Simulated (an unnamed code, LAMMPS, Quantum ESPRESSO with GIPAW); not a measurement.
# Si7Y4Al4O26: predicting 89Y and 17O parameters site by site

The model is an yttrium aluminosilicate glass of 41 atoms, Si7Y4Al4O26, relaxed by DFT.

```csv
atom,surroundings,further,mean bond (Å),bridge angle (°)
Y8,Y[7],-,2.356,-
Y9,Y[6],-,2.408,-
Y10,Y[6],-,2.367,-
Y11,Y[6],-,2.396,-
O16,non-bridging Si-O,near 1 Y,1.613,-
O17,non-bridging Al-O,near 2 Y,1.759,-
O18,bridging Si-O-Si,-,1.643,134
O19,non-bridging Si-O,near 2 Y,1.624,-
O20,bridging Al-O-Si,near 1 Y,1.752,154
O21,bridging Al-O-Si,-,1.672,126
O22,bridging Al-O-Si,near 1 Y,1.719,137
O23,non-bridging Si-O,near 1 Y,1.586,-
O24,bridging Al-O-Al,near 1 Y,1.746,132
O25,bridging Al-O-Si,-,1.678,126
O26,non-bridging Si-O,near 1 Y,1.589,-
O27,non-bridging Si-O,near 1 Y,1.597,-
O28,bridging Si-O-Si,near 1 Y,1.680,131
O29,bridging Al-O-Si,near 1 Y,1.730,135
O30,bridging Al-O-Si,near 1 Y,1.720,163
O31,bridging Si-O-Si,near 1 Y,1.705,136
O32,O on 3 (AlSiSi),-,1.789,-
O33,non-bridging Si-O,near 1 Y,1.585,-
O34,non-bridging Si-O,near 2 Y,1.623,-
O35,bridging Al-O-Si,near 1 Y,1.700,127
O36,bridging Si-O-Si,near 1 Y,1.710,128
O37,non-bridging Al-O,near 2 Y,1.770,-
O38,bridging Al-O-Si,-,1.672,140
O39,bridging Si-O-Si,near 1 Y,1.690,110
O40,O on 3 (AlAlAl),-,1.806,-
O41,non-bridging Si-O,near 2 Y,1.644,-
```

Q: Estimate the NMR parameters of these atoms (PBE; GIPAW shieldings, PAW field gradients).

σ_iso holds no macroscopic shape term. C_Q is for 17O.

```csv
atom,σ_iso (ppm),span (ppm),C_Q (MHz),η_Q
Y8,2366.6,374.1,-,-
Y9,2418.9,443.1,-,-
Y10,2450.2,313.3,-,-
Y11,2438.8,509.8,-,-
O16,42.3,-,-3.12,0.03
O17,-9.2,-,1.89,0.63
O18,172.5,-,-5.99,0.33
O19,67.9,-,-3.01,0.66
O20,129.7,-,-4.44,0.45
O21,209.7,-,-4.10,0.41
O22,159.6,-,-3.69,0.79
O23,79.1,-,-3.24,0.37
O24,148.0,-,-1.86,0.74
O25,194.2,-,-4.43,0.44
O26,78.7,-,-4.00,0.25
O27,-17.0,-,-2.74,0.56
O28,159.1,-,-5.23,0.56
O29,129.8,-,-3.86,0.40
O30,170.0,-,-4.81,0.37
O31,146.8,-,-5.11,0.41
O32,163.5,-,5.89,0.30
O33,59.5,-,-3.18,0.64
O34,109.7,-,-4.11,0.93
O35,190.5,-,-3.84,0.52
O36,170.1,-,-5.56,0.70
O37,3.9,-,-2.37,0.54
O38,180.0,-,-4.30,0.27
O39,150.1,-,4.95,0.67
O40,224.0,-,3.33,0.68
O41,54.3,-,-2.24,0.26
```

Non-bridging oxygens have smaller couplings than bridging ones (mean P_Q 3.1 against 4.6 MHz), as their bonds to the modifiers are more ionic. Al-O-Si bridges have a mean P_Q of 4.3 MHz and Si-O-Si bridges 5.6 MHz, the drop that parts them in ¹⁷O MQMAS. The shares of structural units belong to this one small cell, cooled at 100 K/ps, and are not those of a real glass. The swapped cations sit on sites inherited from the quenched model, so the network has not adjusted to them beyond a local relaxation. Non-bridging oxygen on aluminium is rare in real glasses unless modifiers are in large excess, and a fast quench makes more of it. In tests on four oxide crystals this set-up gave field gradients 4 to 9 % above those of a second PAW code at oxygen, and 6 % below at Al in corundum. Semilocal functionals place the empty d states of Y too low, which deshields neighbouring O and F too much. The response used a single k-point, (¼, ¼, ¼). In tests on three oxide cells of about 25 atoms that left errors of 1 to 3.5 ppm on Si and Al, under 1 ppm on B, Li and H and 5 to 12 ppm on O (r.m.s., against a shifted 2×2×2 mesh); other nuclei were not tested. Spans missed by up to 10 ppm on Si and Al and by tens of ppm on O, so none are given for anions.

Source: calculation with the unnamed code and Quantum ESPRESSO with GIPAW.

Measured cost of this study's runs, whether or not they are used above (PBE, Y4Al4Si7O26, 41 atoms), on shared hosts:

| program | run | k-mesh | cutoff | hardware | wall time |
| --- | --- | --- | --- | --- | --- |
| unnamed code | SCF and fields at the nuclei | 2×2×2 | 420 eV | 4 threads of Arm Neoverse V1 | 30 s |

Each time is that of one step. Some steps read the files of earlier runs, which need not all be listed here.

[Logs are printed without paths, hosts, clocks, repeated set-up lines and the standing remarks that a program may print on its own settings, such as how far it seeks lower states.]

[Hosts, paths, dates, database ids (printed as entryN), source tags and the programs' standing remarks are cut or masked in the printed files.]

[Where a shifted k mesh is named, it is that of the shielding runs; field gradients and relaxations by the unnamed code can have run on the unshifted mesh.]

[This study's Quantum ESPRESSO runs used a patched development version (8.0dev).]
